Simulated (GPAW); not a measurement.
# MgBr2 (2H monolayer): sheet polarisability

Aim: the sheet polarisability of MgBr2 (2H monolayer), with and without local fields.

Method: PBE and many-body steps on it, plane waves, in GPAW 26.7.0.

Report form: the programs' logs are mostly left out.

**1. The starting structure**

The cell holds 3 atoms: 1 Mg and 2 Br. Cell: a = 3.776 Å, b = 3.776 Å, c = 14.300 Å, α = 90.0°, β = 90.0°, γ = 120.0°. Vacuum lies along c.

As a file:

```cif
data_structure
_symmetry_space_group_name_H-M 'P 1'
_symmetry_Int_Tables_number 1
_cell_length_a 3.7760
_cell_length_b 3.7760
_cell_length_c 14.3000
_cell_angle_alpha 90.000
_cell_angle_beta 90.000
_cell_angle_gamma 120.000
_cell_volume 176.57
loop_
_atom_site_label
_atom_site_type_symbol
_atom_site_fract_x
_atom_site_fract_y
_atom_site_fract_z
_atom_site_occupancy
Mg1 Mg 0.33333 0.66667 0.50000 1
Br2 Br 0.66667 0.33333 0.61695 1
Br3 Br 0.66667 0.33333 0.38305 1
```

The structure was relaxed with PBE. The runs that relaxed it are not among those shown.

**2. Empty states on the mesh, 12×12×1 mesh, 76 bands**

This step: GPAW 26.7.0; DFT, PBE, plane waves, PAW.

The sums over transitions need many empty states on a uniform mesh; this step solves for them.

Input file run.py:

```python
import json
import numpy as np
from gpaw.mpi import world
from gpaw import GPAW

calc = GPAW('gs.gpw').fixed_density(kpts={'size': (12, 12, 1), 'gamma': True},
    nbands=88,
    convergence={'bands': 76},
    txt='nscf.txt')
calc.write('full.gpw', mode='all')
res = {}
kpts = calc.get_ibz_k_points()
res['kpts'] = kpts
res['eigenvalues'] = [calc.get_eigenvalues(kpt=k) for k in range(len(kpts))]
res['n_electrons'] = calc.get_number_of_electrons()

if world.rank == 0:
    with open('result.json', 'w') as f:
        json.dump(res, f, default=lambda x: x.tolist())
```

The run is started by

```
mpirun -n 8 gpaw python run.py
```

The job ended after 22 s (8 MPI ranks of Arm Neoverse V2, shared host; peak memory 1.5 GiB).

This step gave:

- gap: 3.759 eV
- k of the valence top: 0, 0, 0
- k of the conduction bottom: 0, 0, 0
- least direct gap: 3.759 eV
- k points computed: 19
- lowest point of the top converged band, above the valence top: 30.47 eV

On this mesh the gap is 3.759 eV.

**3. RPA response**

The response function is computed on a frequency grid, with local fields up to the given cutoff.

This step: linear response, RPA, on PBE, plane waves, PAW.

Input file run.py:

```python
import json
import numpy as np
from gpaw.mpi import world
from gpaw.response.df import DielectricFunction

df = DielectricFunction('full.gpw',
    ecut=50,
    nbands=76,
    eta=0.2,
    frequencies={'type': 'nonlinear', 'domega0': 0.05, 'omega2': 10.0},
    intraband=False,
    truncation='2D',
    txt='df.txt')
res = {'optical': {}, 'eels': []}
for d in 'x':
    y0, y = df.get_polarizability(direction=d, xc='RPA', filename=None)
    res['optical'][d] = [y0.real, y0.imag, y.real, y.imag]
res['w'] = df.get_frequencies()
for q_c in [[0.0833333333, 0, 0], [0.25, 0, 0], [0.5, 0, 0], [0.75, 0, 0], [1.25, 0, 0]]:
    res['eels'].append(df.get_eels_spectrum(q_c=q_c, xc='RPA', filename=None))

if world.rank == 0:
    with open('result.json', 'w') as f:
        json.dump(res, f, default=lambda x: x.tolist())
```

The run is started by

```
mpirun -n 8 gpaw python run.py
```

Elapsed: 30 s, on 8 MPI ranks; peak memory 4.1 GiB; 3.9 min of CPU time.

This step gave:

```yaml
static_polarisability_of_the_sheet_a: 1.227
the_same_without_local_fields: 1.558
```

The static value is 1.23.

RPA, broadening 0.2 eV. The Im polarisability of the sheet by photon energy; read off at these points:

| photon energy (eV) | xx, no local fields (Å) | xx, local fields (Å) |
| --- | --- | --- |
| 0.0 | 0 | 0 |
| 1.0 | 0.0118 | 0.00911 |
| 2.0 | 0.0279 | 0.0218 |
| 3.0 | 0.0608 | 0.0488 |
| 4.0 | 0.290 | 0.255 |
| 5.0 | 0.936 | 0.820 |
| 6.0 | 1.89 | 1.48 |
| 7.0 | 2.66 | 1.66 |
| 8.0 | 3.70 | 2.39 |
| 8.4 | 3.51 | 2.58 |
| 9.0 | 2.45 | 1.81 |
| 10.0 | 1.44 | 1.02 |
| 11.0 | 1.91 | 1.24 |
| 12.0 | 1.25 | 1.17 |
| 13.0 | 0.757 | 0.837 |
| 14.0 | 0.683 | 0.745 |
| 15.0 | 0.449 | 0.532 |
| 16.0 | 0.350 | 0.476 |
| 17.0 | 0.270 | 0.301 |
| 18.0 | 0.250 | 0.267 |
| 19.0 | 0.225 | 0.238 |
| 20.0 | 0.215 | 0.197 |
| 21.0 | 0.187 | 0.245 |
| 22.0 | 0.159 | 0.220 |
| 23.0 | 0.123 | 0.218 |
| 24.0 | 0.0947 | 0.174 |
| 25.0 | 0.0803 | 0.157 |
| 26.0 | 0.0689 | 0.149 |
| 27.0 | 0.0540 | 0.137 |
| 28.0 | 0.0496 | 0.126 |
| 29.0 | 0.0429 | 0.141 |
| 30.0 | 0.0360 | 0.132 |
| 31.0 | 0.0308 | 0.136 |
| 32.0 | 0.0210 | 0.160 |
| 33.0 | 0.0112 | 0.128 |
| 34.0 | 0.00691 | 0.0621 |
| 35.0 | 0.00365 | 0.0212 |
| 36.0 | 0.00280 | 0.00895 |
| 37.0 | 0.00240 | 0.00475 |
| 38.0 | 0.00219 | 0.00329 |
| 39.0 | 0.00197 | 0.00247 |

**4. RPA response, local-field cutoff (12×12×1 mesh, 76 bands, screening to 5 eV, broadening 0.2 eV)**

Changes to run.py since step 3:

```diff
@@ -6,3 +6,3 @@
 df = DielectricFunction('full.gpw',
-    ecut=50,
+    ecut=5,
     nbands=76,
@@ -18,3 +18,3 @@
 res['w'] = df.get_frequencies()
-for q_c in [[0.0833333333, 0, 0], [0.25, 0, 0], [0.5, 0, 0], [0.75, 0, 0], [1.25, 0, 0]]:
+for q_c in [[0.5, 0, 0]]:
     res['eels'].append(df.get_eels_spectrum(q_c=q_c, xc='RPA', filename=None))
```

The run is started by

```
mpirun -n 8 gpaw python run.py
```

It took 6.6 s on 8 MPI ranks; peak memory 2.1 GiB.

This step gave:

* static polarisability of the sheet (Å): 1.558
* the same without local fields: 1.558

The static value is 1.56.

RPA, broadening 0.2 eV. The Im polarisability of the sheet by photon energy; read off at these points:

| photon energy (eV) | xx, no local fields (Å) | xx, local fields (Å) |
| --- | --- | --- |
| 0 | 0 | 0 |
| 1 | 0.0118 | 0.0118 |
| 2 | 0.0279 | 0.0279 |
| 3 | 0.0608 | 0.0608 |
| 4 | 0.290 | 0.290 |
| 5 | 0.936 | 0.936 |
| 6 | 1.89 | 1.89 |
| 7 | 2.66 | 2.66 |
| 8 | 3.70 | 3.70 |
| 9 | 2.45 | 2.45 |
| 10 | 1.44 | 1.44 |
| 11 | 1.91 | 1.91 |
| 12 | 1.25 | 1.25 |
| 13 | 0.757 | 0.757 |
| 14 | 0.683 | 0.683 |
| 15 | 0.449 | 0.449 |
| 16 | 0.350 | 0.350 |
| 17 | 0.270 | 0.270 |
| 18 | 0.250 | 0.250 |
| 19 | 0.225 | 0.225 |
| 20 | 0.215 | 0.215 |
| 21 | 0.187 | 0.187 |
| 22 | 0.159 | 0.159 |
| 23 | 0.123 | 0.123 |
| 24 | 0.0947 | 0.0947 |
| 25 | 0.0803 | 0.0803 |
| 26 | 0.0689 | 0.0689 |
| 27 | 0.0540 | 0.0540 |
| 28 | 0.0496 | 0.0496 |
| 29 | 0.0429 | 0.0429 |
| 30 | 0.0360 | 0.0360 |
| 31 | 0.0308 | 0.0308 |
| 32 | 0.0210 | 0.0210 |
| 33 | 0.0112 | 0.0112 |
| 34 | 0.00691 | 0.00691 |
| 35 | 0.00365 | 0.00365 |
| 36 | 0.00280 | 0.00280 |
| 37 | 0.00240 | 0.00240 |
| 38 | 0.00219 | 0.00219 |
| 39 | 0.00197 | 0.00197 |

**5. RPA response, fewer bands (12×12×1 mesh, 17 bands, screening to 50 eV, broadening 0.2 eV)**

Changes to run.py since step 4:

```diff
@@ -6,4 +6,4 @@
 df = DielectricFunction('full.gpw',
-    ecut=5,
-    nbands=76,
+    ecut=50,
+    nbands=17,
     eta=0.2,
@@ -18,3 +18,3 @@
 res['w'] = df.get_frequencies()
-for q_c in [[0.5, 0, 0]]:
+for q_c in []:
     res['eels'].append(df.get_eels_spectrum(q_c=q_c, xc='RPA', filename=None))
```

The run is started by

```
mpirun -n 8 gpaw python run.py
```

Elapsed: 5.4 s, on 8 MPI ranks; peak memory 3.6 GiB; 42 s of CPU time.

This step gave:

| Quantity | Value |
| --- | --- |
| static polarisability of the sheet (Å) | 1.044 |
| the same without local fields | 1.167 |

**6. RPA response, scissors (12×12×1 mesh, 76 bands, screening to 50 eV, broadening 0.2 eV)**

Changes to run.py since step 5:

```diff
@@ -7,3 +7,3 @@
     ecut=50,
-    nbands=17,
+    nbands=76,
     eta=0.2,
@@ -12,2 +12,3 @@
     truncation='2D',
+    eshift=0.5,
     txt='df.txt')
```

The run is started by

```
mpirun -n 8 gpaw python run.py
```

The job ended after 7.4 s (8 MPI ranks; peak memory 3.9 GiB; 58 s of CPU time).

Numbers from this step:

| Item | Value |
| --- | --- |
| static polarisability of the sheet (Å) | 1.160 |
| the same without local fields | 1.465 |

The static value is 1.16.

RPA, broadening 0.2 eV. Table of Im polarisability of the sheet by photon energy; read off at these points:

| photon energy (eV) | xx, no local fields (Å) | xx, local fields (Å) |
| --- | --- | --- |
| 0.0 | 0 | 0 |
| 2.0 | 0.0215 | 0.0167 |
| 4.0 | 0.105 | 0.0869 |
| 6.0 | 1.06 | 0.849 |
| 8.0 | 3.24 | 2.17 |
| 8.6 | 3.68 | 2.42 |
| 8.8 | 3.63 | 2.54 |
| 10.0 | 2.07 | 1.70 |
| 11.4 | 1.94 | 1.20 |
| 12.0 | 1.60 | 1.15 |
| 14.0 | 0.683 | 0.646 |
| 16.0 | 0.402 | 0.502 |
| 18.0 | 0.283 | 0.304 |
| 20.0 | 0.206 | 0.214 |
| 22.0 | 0.198 | 0.222 |
| 24.0 | 0.104 | 0.190 |
| 26.0 | 0.0710 | 0.163 |
| 28.0 | 0.0485 | 0.138 |
| 30.0 | 0.0376 | 0.130 |
| 32.0 | 0.0282 | 0.155 |
| 34.0 | 0.00840 | 0.0936 |
| 36.0 | 0.00327 | 0.0139 |
| 38.0 | 0.00230 | 0.00405 |

**7. RPA response, q off the mesh (12×12×1 mesh, 76 bands, screening to 30 eV, broadening 0.2 eV)**

Changes to run.py since step 6:

```diff
@@ -6,3 +6,3 @@
 df = DielectricFunction('full.gpw',
-    ecut=50,
+    ecut=30,
     nbands=76,
@@ -12,3 +12,2 @@
     truncation='2D',
-    eshift=0.5,
     txt='df.txt')
@@ -19,3 +18,3 @@
 res['w'] = df.get_frequencies()
-for q_c in []:
+for q_c in [[0.137, 0, 0]]:
     res['eels'].append(df.get_eels_spectrum(q_c=q_c, xc='RPA', filename=None))
```

The run is started by

```
mpirun -n 8 gpaw python run.py
```

Elapsed: 16 s, on 8 MPI ranks; peak memory 2.4 GiB.

The run stopped with an error after 16 s.

The program's words: ValueError: Requested k-point is not on the grid. Please check that your q-points of interest are commensurate with the k-point grid.

The fault put into this input: q off the mesh.

**8. The runs together**

Times are wall times on 8 MPI ranks of Arm Neoverse V2, shared host, good to a factor of about two.

The polarisability of a sheet is α = (ε − 1) L / 4π, with L the height of the cell, and does not depend on L.

| run | static polarisability (Å) | without local fields | time |
| --- | --- | --- | --- |
| RPA response | 1.23 | 1.56 | 30 s |
| RPA response, local-field cutoff (12×12×1 mesh, 76 bands, screening to 5 eV, broadening 0.2 eV) | 1.56 | 1.56 | 6.6 s |
| RPA response, fewer bands (12×12×1 mesh, 17 bands, screening to 50 eV, broadening 0.2 eV) | 1.04 | 1.17 | 5.4 s |
| RPA response, scissors (12×12×1 mesh, 76 bands, screening to 50 eV, broadening 0.2 eV) | 1.16 | 1.46 | 7.4 s |

**9. Results**

| Quantity | Value |
| --- | --- |
| RPA response | static polarisability (Å) 1.23 |
| RPA response, local-field cutoff (12×12×1 mesh, 76 bands, screening to 5 eV, broadening 0.2 eV) | static polarisability (Å) 1.56 |
| RPA response, fewer bands (12×12×1 mesh, 17 bands, screening to 50 eV, broadening 0.2 eV) | static polarisability (Å) 1.04 |
| RPA response, scissors (12×12×1 mesh, 76 bands, screening to 50 eV, broadening 0.2 eV) | static polarisability (Å) 1.16 |

**Reading.** In the optical limit the electronic static polarisability (Å) is 1.23, against 1.56 without local fields. RPA response, local-field cutoff (12×12×1 mesh, 76 bands, screening to 5 eV, broadening 0.2 eV): static polarisability (Å) = 1.56. RPA response, fewer bands (12×12×1 mesh, 17 bands, screening to 50 eV, broadening 0.2 eV): static polarisability (Å) = 1.04. RPA response, scissors (12×12×1 mesh, 76 bands, screening to 50 eV, broadening 0.2 eV): static polarisability (Å) = 1.16. ε(0) converges slowly with a Γ-centred mesh, and this one is not shown settled. Unless a shift is named, the levels are those of the density functional, and only a kernel with a long-range part can bind an exciton.

[Paths, hosts, dates, memory and timing lines, banners, echoed tables and standing remarks are left out of the program output.]

[Logs are printed without paths, hosts, clocks, repeated set-up lines and the standing remarks that a program may print on its own settings, such as how far it seeks lower states.]

[Runs of the session that timed out or met a known fault of the program may be left out.]

[Hosts, paths, dates, database ids (printed as entryN), source tags and the programs' standing remarks are cut or masked in the printed files.]
